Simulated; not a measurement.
## Ga2Se2 bilayer (AB) in a perpendicular field

Wanted: the out-of-plane response of the Ga2Se2 bilayer (AB). A positive field points along +c.

Calculated with an electronic-structure code; plane-wave DFT, PBE-D3(BJ), built-in PAW.

This is a report of a sequence of runs, with most program output left out.

## 1. The starting structure

The cell holds 8 atoms: 4 Se and 4 Ga. Its edges and angles: a = 3.822 Å, b = 3.822 Å, c = 55.438 Å, α = 90.0°, β = 90.0°, γ = 120.0°. Regions: layer 1: Ga2Se2, 4 atoms (2 Se and 2 Ga); layer 2: Ga2Se2, 4 atoms (2 Se and 2 Ga). Vacuum lies along c.

## 2. Relaxation

The starting cell is a guess, so the in-plane lattice and the atoms are relaxed first, with the slab cut off from its images along the normal.

Contents of input.yaml:

```yaml
crystal:
  lattice:
    - [3.822, 0.0, 0.0]
    - [-1.911, 3.3099490933, 0.0]
    - [0.0, 0.0, 55.4382099543]
  atoms:
    - { symbol: Se, position: [0.3333333333, 0.6666666667, 0.3896229697] }
    - { symbol: Ga, position: [0.0, 0.0, 0.4088254745] }
    - { symbol: Ga, position: [0.0, 0.0, 0.4528384396] }
    - { symbol: Se, position: [0.3333333333, 0.6666666667, 0.4720409443] }
    - { symbol: Se, position: [0.6666666667, 0.3333333333, 0.5279590557] }
    - { symbol: Ga, position: [0.3333333333, 0.6666666667, 0.5471615604] }
    - { symbol: Ga, position: [0.3333333333, 0.6666666667, 0.5911745255] }
    - { symbol: Se, position: [0.6666666667, 0.3333333333, 0.6103770303] }
  periodic: [true, true, false]
kpoints:
  mp_grid: { grid: [12, 12, 1] }
hamiltonian:
  xc: pbe
  dispersion: d3bj
scf:
  occupations: { method: fermi_dirac, width: 0.05 }
  convergence: { dr2_threshold: 1.0e-09 }
relax:
  f_tol: 0.004
  max_steps: 90
  cell: {}
output:
  write_potential: true
  write_density: true
  volumetric_format: npy
```

Run with:

```
dft run input.yaml --threads 4 --pin off --max-ram 8192MiB --backend cpu --events-out ev --progress --plain --runs-dir out
```

Run time: 6.2 min. Hardware: 4 threads of Intel Xeon at 2.50GHz (Skylake/Cascade Lake), shared host; peak memory 1.8 GiB.

Step by step:

```
step  energy less that of the first step (eV)  largest force component (eV/Å)  volume (Å³)
   1                                   0.0000                          0.6773       701.33
   2                                  -0.0998                          0.4315       677.00
   3                                  -0.1459                          0.0599       684.35
   4                                  -0.1471                          0.0165       683.97
   5                                  -0.1472                          0.0306       682.58
   6                                  -0.1473                          0.0008       682.72
  7*                                  -0.1464                          0.0008       682.72
```

Relaxation steps marked * repeat the geometry before them on a plane-wave basis chosen anew for their cell, so energy and pressure can jump there.

Forces are held to the 6 operations that the run works with; a distortion that breaks them can't arise in this run.

```
cell as run  before  after  change
      a (Å)   3.822  3.771  -1.3 %
      b (Å)   3.822  3.771  -1.3 %
```

The atoms that moved most (Å, along periodic axes as changes of fractional coordinates times the final cell, across vacuum about the mean position):

```
atom     dx     dy      dz  length
 Se8  0.000  0.000   0.260   0.260
 Se1  0.000  0.000  -0.260   0.260
 Ga7  0.000  0.000   0.144   0.144
 Ga2  0.000  0.000  -0.144   0.144
 Ga6  0.000  0.000   0.139   0.139
 Ga3  0.000  0.000  -0.139   0.139
 Se4  0.000  0.000  -0.026   0.026
 Se5  0.000  0.000   0.025   0.025
```

Final coordinates:

```cif
data_structure
_symmetry_space_group_name_H-M 'P 1'
_symmetry_Int_Tables_number 1
_cell_length_a 3.7710
_cell_length_b 3.7710
_cell_length_c 55.4382
_cell_angle_alpha 90.000
_cell_angle_beta 90.000
_cell_angle_gamma 120.000
_cell_volume 682.72
loop_
_atom_site_label
_atom_site_type_symbol
_atom_site_fract_x
_atom_site_fract_y
_atom_site_fract_z
_atom_site_occupancy
Se1 Se 0.33333 0.66667 0.38494 1
Ga2 Ga 0.00000 0.00000 0.40623 1
Ga3 Ga 0.00000 0.00000 0.45034 1
Se4 Se 0.33333 0.66667 0.47157 1
Se5 Se 0.66667 0.33333 0.52842 1
Ga6 Ga 0.33333 0.66667 0.54967 1
Ga7 Ga 0.33333 0.66667 0.59377 1
Se8 Se 0.66667 0.33333 0.61507 1
```

The lattice constant a goes from 3.822 to 3.771 Å.

## 3. Atoms held, field 0, start network

A sawtooth potential applies the field, turning back in the middle of the vacuum. With the dipole correction the typed value is the field outside the slab. The induced dipole is small, so the SCF threshold is tight.

The cell differs from the one that the last finished run ended in (c 55.438 → 30.758 Å).

Contents of input.yaml:

```yaml
crystal:
  lattice:
    - [3.7709547562, 0.0, 0.0]
    - [-1.8854773781, 3.2657426154, 0.0]
    - [0.0, 0.0, 30.7581273445]
  atoms:
    - { symbol: Se, position: [0.3333333333, 0.6666666667, 0.29260559] }
    - { symbol: Ga, position: [0.0, 0.0, 0.3309925961] }
    - { symbol: Ga, position: [0.0, 0.0, 0.4104808846] }
    - { symbol: Se, position: [0.3333333333, 0.6666666667, 0.4487504587] }
    - { symbol: Se, position: [0.6666666667, 0.3333333333, 0.5512155871] }
    - { symbol: Ga, position: [0.3333333333, 0.6666666667, 0.5895236215] }
    - { symbol: Ga, position: [0.3333333333, 0.6666666667, 0.6690083196] }
    - { symbol: Se, position: [0.6666666667, 0.3333333333, 0.70739441] }
kpoints:
  mp_grid: { grid: [12, 12, 1] }
  band_path:
    path: [[0, 0, 0], [0.5, 0, 0], [0.33333333, 0.33333333, 0], [0, 0, 0]]
    npoints: 16
hamiltonian:
  xc: pbe
  dispersion: d3bj
scf:
  occupations: { method: fermi_dirac, width: 0.02585 }
  convergence: { dr2_threshold: 1.0e-10 }
efield:
  axis: 3
  dipole_correction: true
  ramp_position: 0.97
  ramp_width: 0.06
  amplitude: 0
output:
  dos: { projected: true, e_range: [-6, 5] }
  write_potential: true
  write_density: true
  volumetric_format: npy
  elf: true
```

The job ended after 57 s (4 threads; peak memory 1.5 GiB; 3.4 min of CPU time).

Numbers from this step:

- gap on the k-mesh: 1.502 eV
- dipole along the normal: 0.001689 e·Å
- gap along the path: 1.503 eV
- smallest direct gap along the path: 1.553 eV
- step between the vacuum levels: -0.02481 eV
- ionisation energy, upper face: 5.437 eV
- electron affinity, upper face: 3.934 eV
- ionisation energy, lower face: 5.462 eV
- gap, the smaller of path and mesh: 1.502 eV

Running mean over a fixed 2.7 Å (it still follows the layers) of the planar mean; the ramp of the sawtooth is left out. Table of electron's electrostatic potential energy less the Fermi level by z:

```
z (Å)  electron's electrostatic potential energy less the Fermi level (eV)
    4                                                                 4.68
    5                                                                 4.68
    6                                                                 4.64
    7                                                                 3.88
    8                                                                0.820
    9                                                                -3.05
   10                                                                -3.81
   11                                                                -2.25
   12                                                                -2.50
   13                                                                -4.12
   14                                                                -2.48
   15                                                                0.600
   16                                                                0.140
   17                                                                -3.26
   18                                                                -3.77
   19                                                                -2.24
   20                                                                -2.57
   21                                                                -4.16
   22                                                                -2.26
   23                                                                 1.67
   24                                                                 4.26
   25                                                                 4.64
   26                                                                 4.66
   27                                                                 4.66
```

The density of states has structure finer than the step of the table below, so its rows give means over 0.25 eV, whole bins alone (the curve runs from -6 to 2.71 eV). Peaks (eV: height): -4.810: 9.62, -4.430: 12.1, -3.440: 9.80, -2.880: 11.7, -2.640: 16.7, -2.390: 9.05, 2.190: 12.3.

Density of states against energy, zero at the Fermi level of the run, which the smearing sets inside the gap; means over each step:

```
energy (eV)  density of states (states/eV a cell)
      -5.75                                  1.07
      -5.50                                 0.938
      -5.25                                 0.902
      -5.00                                  1.29
      -4.75                                  2.53
      -4.50                                  6.19
      -4.25                                  6.17
      -4.00                                  2.92
      -3.75                                  3.94
      -3.50                                  7.21
      -3.25                                  6.29
      -3.00                                  7.98
      -2.75                                  9.83
      -2.50                                  7.45
      -2.25                                  6.58
      -2.00                                  4.60
      -1.75                                  3.50
      -1.50                                  2.98
      -1.25                                  1.23
      -1.00                                 0.907
      -0.75                                 0.826
      -0.50                                     0
      -0.25                                     0
       0.00                                     0
       0.25                                     0
       0.50                                     0
       0.75                                0.0141
       1.00                                 0.652
       1.25                                  2.26
       1.50                                  5.69
       1.75                                  7.31
       2.00                                  7.78
       2.25                                  6.61
       2.50                                  1.77
```

Projected DOS per atom over height of the atomic layer and energy from the Fermi level. Layers: Se Ga Ga Se Se Ga Ga Se from below.

Values in states/eV, 22 rows by 8 columns, each cell a mean:
```
0.15 0.30 0.27 0.15 0.13 0.22 0.25 0.12
0.72 1.06 1.08 0.74 0.70 1.04 1.02 0.68
0.70 0.99 0.98 0.70 0.70 0.97 1.02 0.72
0.30 0.43 0.44 0.29 0.33 0.51 0.49 0.34
0.04 0.05 0.07 0.04 0.06 0.09 0.06 0.05
0.00 0.00 0.00 0.00 0.00 0.00 0.00 0.00
0.00 0.00 0.00 0.00 0.00 0.00 0.00 0.00
0.00 0.00 0.00 0.00 0.00 0.00 0.00 0.00
0.07 0.02 0.02 0.07 0.07 0.02 0.02 0.06
0.16 0.07 0.08 0.20 0.17 0.07 0.06 0.13
0.51 0.20 0.23 0.47 0.48 0.22 0.19 0.50
0.72 0.27 0.27 0.67 0.65 0.26 0.26 0.71
1.04 0.48 0.49 1.13 1.04 0.52 0.51 1.15
1.88 0.44 0.52 1.66 1.73 0.48 0.41 1.56
1.54 0.44 0.40 1.39 1.41 0.40 0.44 1.67
1.34 0.51 0.40 1.18 1.20 0.39 0.52 1.42
0.54 0.25 0.25 0.62 0.64 0.27 0.27 0.58
0.89 0.56 0.55 0.91 0.87 0.51 0.50 0.82
0.48 0.31 0.40 0.78 0.82 0.45 0.37 0.55
0.20 0.13 0.12 0.23 0.24 0.13 0.14 0.22
0.14 0.09 0.09 0.14 0.14 0.09 0.09 0.14
0.16 0.12 0.11 0.16 0.16 0.11 0.11 0.16
```
Columns: height of the atomic layer (Å) from 9 to 21.8 (not evenly spaced); rows upwards: energy from the Fermi level (eV) from -5.96 to 2.68.

Electronic bands along the path, in eV, zero at the Fermi level of the run, which the smearing sets inside the gap:

```
  point  band 55  band 56  band 57  band 58  band 59  band 60  band 61  band 62
      Γ    -1.60    -1.55    -1.55    -0.83     0.72     1.28     1.84     1.87
halfway    -2.29    -2.21    -1.44    -1.17     1.57     1.74     1.90     2.04
      M    -2.82    -2.72    -2.47    -2.34     0.93     1.03     1.31     1.41
halfway    -2.82    -2.65    -2.43    -2.36     1.59     1.70     1.82     2.00
      K    -2.79    -2.69    -2.58    -2.44     1.36     1.46     2.18     2.22
halfway    -2.84    -2.79    -1.45    -1.29     2.24     2.32     2.37     2.49
      Γ    -1.60    -1.55    -1.55    -0.83     0.72     1.28     1.84     1.87
```

ELF in the ca plane at fractional y = 0.667, with atoms of Se and Ga within 0.2 Å of it. It is the smooth field of the valence electrons, not physical close to the nuclei.

Values, 6 rows by 16 columns, each cell a mean:
```
0.00 0.00 0.00 0.00 0.00 0.01 0.08 0.23 0.26 0.36 0.35 0.26 0.22 0.05 0.45 0.67
0.00 0.00 0.00 0.00 0.00 0.03 0.20 0.39 0.33 0.32 0.32 0.33 0.38 0.12 0.39 0.64
0.00 0.00 0.00 0.00 0.02 0.26 0.71 0.75 0.62 0.18 0.18 0.63 0.75 0.51 0.13 0.38
0.00 0.00 0.00 0.00 0.05 0.45 0.85 0.46 0.63 0.15 0.16 0.63 0.47 0.75 0.06 0.19
0.00 0.00 0.00 0.00 0.04 0.41 0.83 0.59 0.65 0.15 0.16 0.65 0.59 0.71 0.06 0.21
0.00 0.00 0.00 0.00 0.01 0.17 0.59 0.72 0.55 0.22 0.22 0.56 0.71 0.38 0.19 0.49
```
Columns run along c (16.0 Å, from fractional 0.05 to 0.57 of the cell), rows up along a (3.8 Å). Atoms in or near the plane, at fractional coordinates: Se at (0.29, 0.33), Se at (0.45, 0.33).

Valence density in the ca plane at fractional y = 0.667, with atoms of Se and Ga within 0.2 Å of it. It is the smooth field of the valence electrons, not physical close to the nuclei.

Ten steps, logarithmic in the rise over the least value, from '0' (0 e/Å³) to '9' (27 e/Å³), each cell a mean:
```
00000000000000000000011110000011110000000111
00000000000000000000001111000111100000001111
00000000000000000000011110000011110000000111
00000000000000000001221110000011121100000111
00000000000000000013443110000011344310000011
00000000000000000125885210000012588521000002
00000000000000000126996210000012699621000002
00000000000000000125774210000012477421000001
00000000000000000012332110000011233210000011
00000000000000000001111110000011111100000111
```
Columns run along c (16.0 Å, from fractional 0.05 to 0.57 of the cell), rows up along a (3.8 Å). Atoms in or near the plane, at fractional coordinates: Se at (0.29, 0.33), Se at (0.45, 0.33).

Electrostatic potential energy in the ca plane at fractional y = 0.667, with atoms of Se and Ga within 0.2 Å of it. With pseudopotentials it is smooth inside the atoms' cores, unlike the true potential.

Ten even steps from '0' (-17 eV) to '9' (6 eV), each cell a mean:
```
99999999999999999999887667888766788999998766
99999999999999999999887656888656788999998656
99999999999999999999887667888766788999998766
99999999999999999987556778888877655789999877
99999999999999999961002688999886100269999875
99999999999999999830320389999983023038999872
99999999999999999821440279999972044128999861
99999999999999999840220489999983022048999873
99999999999999999972002688999886200379999886
99999999999999999987667778888877766789999877
```
Columns run along c (16.0 Å, from fractional 0.05 to 0.57 of the cell; values clipped at the 3rd and 97th percentile), rows up along a (3.8 Å). Atoms in or near the plane, at fractional coordinates: Se at (0.29, 0.33), Se at (0.45, 0.33).

The gap is 1.50 eV, with the valence edge 5.44 eV and the conduction edge 3.93 eV under the upper vacuum level.

## 4. Single point, field 0.1 V/Å

Edit input.yaml of step 3 so:

```diff
@@ -28,7 +28,6 @@
   dipole_correction: true
-  ramp_position: 0.97
-  ramp_width: 0.06
-  amplitude: 0
+  ramp_position: 0.9642
+  ramp_width: 0.0715
+  amplitude: 0.1
 output:
-  dos: { projected: true, e_range: [-6, 5] }
   write_potential: true
@@ -36,2 +35 @@
   volumetric_format: npy
-  elf: true
```

Run time: 60 s. Hardware: 4 threads; peak memory 1.3 GiB.

The dipole is 0.0942 e·Å, 0.0925 e·Å from its value without field, and the gap 1.494 eV.

## 5. Atoms held, field -0.1 V/Å

Edit input.yaml of step 4 so:

```diff
@@ -30,3 +30,3 @@
   ramp_width: 0.0715
-  amplitude: 0.1
+  amplitude: -0.1
 output:
```

The job ended after 61 s (4 threads; peak memory 1.3 GiB; 3.5 min of CPU time).

The dipole is -0.0908 e·Å, -0.0925 e·Å from its value without field, and the gap 1.490 eV.

(Continued in part 2 of 2.)

[Logs are printed without paths, hosts, clocks, repeated set-up lines and the standing remarks that a program may print on its own settings, such as how far it seeks lower states.]

[Hosts, paths, dates, database ids (printed as entryN), source tags and the programs' standing remarks are cut or masked in the printed files.]

[Maps of the electrostatic potential energy from the program leave out the sawtooth potential of an applied field or a dipole correction, so their vacuum need not be flat; planar profiles and work functions include it.]
